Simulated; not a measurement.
## Quasiparticle gap of P (honeycomb bilayer)

Wanted: the fundamental gap of P (honeycomb bilayer) with a many-body correction, and what it costs.

Method: PBE, then G0W0 on it, plane waves, PAW.

This is a report of a sequence of runs, with most program output left out.

## 1. The structure

The cell holds 4 atoms: 4 P. Cell: a = 3.280 Å, b = 3.280 Å, c = 38.800 Å, α = 90.0°, β = 90.0°, γ = 120.0°. Regions: layer 1 (P-hc), 2 atoms (2 P); layer 2 (P-hc), 2 atoms (2 P). Vacuum lies along c.

The start is a generated structure, not a measured one. At the settings of the band run the largest force is still 0.09 eV/Å. The Coulomb interaction is cut off across the vacuum.

## 2. Relaxing the structure

Gaps follow bond lengths, so the structure is brought to rest first.

This step: DFT, PBE-D3(BJ), plane waves, PAW; PAW set soft_1.

input.yaml reads:

```yaml
crystal:
  lattice:
    - [3.28, 0.0, 0.0]
    - [-1.64, 2.8405633244, 0.0]
    - [0.0, 0.0, 38.8]
  atoms:
    - { symbol: P, position: [0.3333333333, 0.6666666667, 0.4574742268] }
    - { symbol: P, position: [0.6666666667, 0.3333333333, 0.4255154639] }
    - { symbol: P, position: [0.6666666667, 0.3333333333, 0.5744845361] }
    - { symbol: P, position: [0.3333333333, 0.6666666667, 0.5425257732] }
  periodic: [true, true, false]
kpoints:
  mp_grid: { grid: [9, 9, 1] }
hamiltonian:
  xc: pbe
  dispersion: d3bj
  pseudopotentials: { kind: paw, paw: { folder: soft_1 } }
scf:
  occupations: { method: fermi_dirac, width: 0.02 }
relax:
  f_tol: 0.01
  max_steps: 100
  cell: {}
```

On the command line:

```console
dft run input.yaml --threads 3 --pin off --max-ram 92160MiB --backend cuda --events-out ev --progress --plain --runs-dir out --devices 1 --max-vram 13GiB
```

Elapsed: 10 s, on 1 × NVIDIA H100 80GB HBM3 (shared by 6 runs) with 3 threads of AMD EPYC 7R13 (Zen 3), shared host; peak memory 0.96 GiB.

Step by step:

| step | energy less that of the first step (eV) | largest force component (eV/Å) | volume (Å³) |
| --- | --- | --- | --- |
| 1 | 0.0000 | 0.3215 | 361.50 |
| 2 | -0.0861 | 0.0432 | 358.59 |
| 3 | -0.0920 | 0.1790 | 353.27 |
| 4 | -0.0954 | 0.0543 | 354.53 |
| 5 | -0.0965 | 0.0242 | 354.97 |
| 6 | -0.0966 | 0.0030 | 355.11 |
| 7* | -0.0966 | 0.0030 | 355.11 |

Relaxation steps marked * repeat the geometry before them on a plane-wave basis chosen anew for their cell, so energy and pressure can jump there.

Forces are held to the 12 operations that the run works with; a distortion that breaks them can't arise in this run.

| cell as run | before | after | change |
| --- | --- | --- | --- |
| a (Å) | 3.280 | 3.251 | -0.9 % |
| b (Å) | 3.280 | 3.251 | -0.9 % |

The atoms that moved most (Å, along periodic axes as changes of fractional coordinates times the final cell, across vacuum about the mean position):

| atom | dx | dy | dz | length |
| --- | --- | --- | --- | --- |
| P2 | 0.000 | 0.000 | -0.313 | 0.313 |
| P3 | 0.000 | 0.000 | 0.313 | 0.313 |
| P4 | 0.000 | 0.000 | 0.307 | 0.307 |
| P1 | 0.000 | 0.000 | -0.307 | 0.307 |

## 3. The PBE band structure

The cheap functional maps the bands first; the places of the edges decide which points the dearer methods must see.

This step: DFT, PBE, plane waves, PAW; PAW set soft_1.

The cell differs from the one that the last finished run ended in (c 38.800 → 36.000 Å).

input.yaml reads:

```yaml
crystal:
  lattice:
    - [3.2508893006, 0.0, 0.0]
    - [-1.6254446503, 2.8153527192, 0.0]
    - [0.0, 0.0, 36.0]
  atoms:
    - { symbol: P, position: [0.3333333333, 0.6666666667, 0.4456512842] }
    - { symbol: P, position: [0.6666666667, 0.3333333333, 0.4110341865] }
    - { symbol: P, position: [0.6666666667, 0.3333333333, 0.5889658135] }
    - { symbol: P, position: [0.3333333333, 0.6666666667, 0.5543487158] }
  periodic: [true, true, false]
kpoints:
  mp_grid: { grid: [6, 6, 1] }
  band_path:
    path:
      - [0, 0, 0]
      - [0.5, 0, 0]
      - [0.3333333333333, 0.3333333333333, 0]
      - [0, 0, 0]
    npoints: 10
hamiltonian:
  xc: pbe
  pseudopotentials: { kind: paw, paw: { folder: soft_1 } }
scf:
  occupations: { method: fermi_dirac, width: 0.02 }
  n_extra_bands: 5
output:
  eigenvalues: true
  forces: true
  stress: true
  write_density: true
  write_potential: true
  elf: true
  volumetric_format: npy
```

It took 9.4 s on 1 × NVIDIA H100 80GB HBM3 (shared by 6 runs) with 3 threads; peak memory 0.98 GiB; 5.6 s of CPU time.

This step gave:

| Item | Value |
| --- | --- |
| filled bands | 10 |
| gap | 1.487 eV |
| valence top at | k = (0.133, 0.133, 0.000) |
| conduction bottom at | k = (0.350, 0.000, 0.000) |
| least direct gap | 1.764 eV |
| cell height | 36 Å |
| thickness between outer atoms | 6.406 Å |
| ionisation potential (top face) | 5.857 eV |
| electron affinity (top face) | 4.370 eV |

The gap is indirect, with the least direct gap 0.28 eV higher.

The electronic bands at the labelled points (eV, zero at the top of the highest nominally filled band):

| point | band 7 | band 8 | band 9 | band 10 | band 11 | band 12 | band 13 | band 14 |
| --- | --- | --- | --- | --- | --- | --- | --- | --- |
| Γ | -0.34 | -0.33 | -0.33 | -0.30 | 3.68 | 3.68 | 3.68 | 3.71 |
| halfway | -1.72 | -1.71 | -0.74 | -0.03 | 1.91 | 2.09 | 4.60 | 4.92 |
| M | -2.55 | -2.54 | -1.87 | -1.55 | 1.67 | 1.79 | 2.83 | 3.55 |
| halfway | -2.99 | -2.74 | -1.79 | -1.48 | 2.43 | 2.83 | 3.93 | 4.16 |
| K | -2.31 | -2.09 | -2.02 | -1.83 | 1.64 | 1.95 | 4.83 | 4.91 |
| halfway | -3.05 | -3.03 | -0.66 | -0.01 | 3.06 | 3.44 | 3.93 | 4.09 |
| Γ | -0.34 | -0.33 | -0.33 | -0.30 | 3.68 | 3.68 | 3.68 | 3.71 |

Electrostatic potential energy in the ca plane at fractional y = 0.333, with atoms of P within 0.2 Å of it. With pseudopotentials it is smooth inside the atoms' cores, unlike the true potential.

Ten even steps from '0' (-53 eV) to '9' (0 eV), each cell a mean:
```
99999999998645788999999999887545899999999999
99999999997200379999999999985101589999999999
99999999996000168999999999983000389999999999
99999999997300379999999999985101589999999999
99999999999755788999999999887656899999999999
99999999999988877899999998778888999999999999
99999999999998877789999998778899999999999999
99999999999988887899999998878888999999999999
```
Columns run along c (16.0 Å, from fractional 0.28 to 0.73 of the cell; values clipped at the 3rd and 97th percentile), rows up along a (3.3 Å). Atoms in or near the plane, at fractional coordinates: P at (0.41, 0.67), P at (0.59, 0.67).

ELF in the ca plane at fractional y = 0.333, with atoms of P within 0.2 Å of it. It is the smooth field of the valence electrons, not physical close to the nuclei.

Ten even steps from '0' (0.00) to '9' (0.97), each cell a mean:
```
00000014688877765432000123467778887520000000
00000147999832553100000001246426999852000000
00000258999700352100000000144103999863100000
00000137899833663210000001256436999852000000
00000013678877775432000134567777886420000000
00000000123445666775200467666554321000000000
00000000000123566786201577765421100000000000
00000000134455666665200367666655432100000000
```
Columns run along c (16.0 Å, from fractional 0.28 to 0.73 of the cell), rows up along a (3.3 Å). Atoms in or near the plane, at fractional coordinates: P at (0.41, 0.67), P at (0.59, 0.67).

## 4. One-shot GW

G0W0 replaces the xc potential by the self-energy, built once from these orbitals. Only a window of levels is corrected, while the sums run over the empty bands that the input names. This step takes PAW set soft_1 files.

This step: G0W0 on PBE, plane waves, PAW; PAW set soft_1.

input.yaml, the sections that differ from step 3:

```yaml
kpoints:
  mp_grid: { grid: [6, 6, 1] }
scf:
  occupations: { method: fixed }
  convergence: { dr2_threshold: 1.0e-10 }
gw:
  n_empty_bands: 535
  ecut_chi: 80.0
  qp_bands: [v2, c2]
  qp_kpoints: band_edges
  screening: { model: contour_deformation }
# crystal, hamiltonian: as in step 3
# output: removed
```

The job ended after 24 s (1 × NVIDIA H100 80GB HBM3 (shared by 6 runs) with 3 threads; peak memory 1.8 GiB; 26 s of CPU time).

Numbers from this step:

* bands summed: 545
* plane waves in the screening matrix: 563
* q-points in the mesh: 36
* G0W0 gap on the mesh: 2.539 eV
* k of the valence top: 0.1667, 0.1667, 0
* k of the conduction bottom: 0, 0.3333, 0
* starting gap on the mesh: 1.517 eV
* Z at the valence top: 0.7306
* Z at the conduction bottom: 0.7566
* least direct G0W0 gap on the computed points: 2.853 eV

The gap on the mesh goes from 1.52 eV to 2.54 eV, a correction of +1.02 eV. Between the two edge states, bare exchange in place of the xc potential would open the gap by 6.00 eV, and correlation takes back 4.98 eV. The start differs from the 1.49 eV found before because this mesh misses an edge.

Limits: finite bands, cutoff and mesh; coarse mesh for a sheet. v1 is the top filled band, c1 the lowest empty one. The levels before and after the correction (eV, zero at the valence-band top of each column):

|  | conduction bottom | valence top |
| --- | --- | --- |
| Kohn-Sham | 1.52 | 0.00 |
| G0W0 | 2.54 | 0.00 |

|  | level | occupation | energy (eV) |
| --- | --- | --- | --- |
| Kohn-Sham | (0 0.333 0) v2 | 2 | -0.813 |
| Kohn-Sham | (0 0.333 0) v1 | 2 | -0.342 |
| Kohn-Sham | (0 0.333 0) c1 | 0 | 1.517 |
| Kohn-Sham | (0 0.333 0) c2 | 0 | 1.810 |
| Kohn-Sham | (0.167 0.167 0) v2 | 2 | -0.644 |
| Kohn-Sham | (0.167 0.167 0) v1 | 2 | 0.000 |
| Kohn-Sham | (0.167 0.167 0) c1 | 0 | 3.074 |
| Kohn-Sham | (0.167 0.167 0) c2 | 0 | 3.450 |
| G0W0 | (0 0.333 0) v2 | 2 | -0.856 |
| G0W0 | (0 0.333 0) v1 | 2 | -0.314 |
| G0W0 | (0 0.333 0) c1 | 0 | 2.539 |
| G0W0 | (0 0.333 0) c2 | 0 | 2.871 |
| G0W0 | (0.167 0.167 0) v2 | 2 | -0.720 |
| G0W0 | (0.167 0.167 0) v1 | 2 | 0.000 |
| G0W0 | (0.167 0.167 0) c1 | 0 | 4.111 |
| G0W0 | (0.167 0.167 0) c2 | 0 | 4.543 |

The parts of the quasiparticle energy at the two band edges (eV; QP = start + Σx + Σc − Vxc):

| run | edge | start | Σx | Σc | Vxc | Z | QP |
| --- | --- | --- | --- | --- | --- | --- | --- |
| G0W0 | valence top | -5.87 | -15.48 | 1.41 | -13.50 | 0.73 | -6.43 |
| G0W0 | conduction bottom | -4.35 | -8.00 | -3.57 | -12.03 | 0.76 | -3.89 |

The mesh misses an edge: the PBE gap is 1.52 eV on it and 1.49 eV over path and its own mesh together. Taking the shift of +1.02 eV as rigid gives 2.51 eV for the zone.

## 5. Results

| Property | Result |
| --- | --- |
| PBE gap | 1.49 eV, indirect |
| G0W0 gap on the mesh | 2.54 eV, from k = (0.167, 0.167, 0.000) to k = (0.000, 0.333, 0.000) |
| G0W0 gap over the zone (rigid shift) | 2.51 eV |
| GW settings | 6×6×1 mesh, 535 empty bands, screening to 80 eV, PAW set soft_1 files |
| known limits | not at the basis limit; coarse mesh for a sheet |

What this shows: The correction moves the gap on the mesh from 1.52 eV to 2.54 eV (+1.02 eV): the valence edge shifts by −0.56 eV and the conduction edge by +0.46 eV on the run's own scale; in a sheet such absolute shifts are far from their band limit. Z is 0.73 and 0.76 at the edges, as usual for well-defined quasiparticles. The GW step took 24 s, about 2.5 times the 9.4 s of the PBE step. The run is at finite bands, cutoff and mesh; with a second rung (228 bands and 44 eV gave 2.44 eV, 545 bands and 80 eV 2.54 eV), a line in one over the bands estimates the limit at 2.61 eV on this mesh. The mesh in the plane is coarse for a sheet; gap and any exciton binding can still move on denser ones.

[Paths, hosts, dates, memory and timing lines, banners, echoed tables and standing remarks are left out of the program output.]

[Logs are printed without paths, hosts, clocks, repeated set-up lines and the standing remarks that a program may print on its own settings, such as how far it seeks lower states.]

[Runs of the session that timed out or met a known fault of the program may be left out.]

[Cells called generated may have been cut or substituted from an entry of the Crystallography Open Database or the Materials Project.]

[Hosts, paths, dates, database ids (printed as entryN), source tags and the programs' standing remarks are cut or masked in the printed files.]
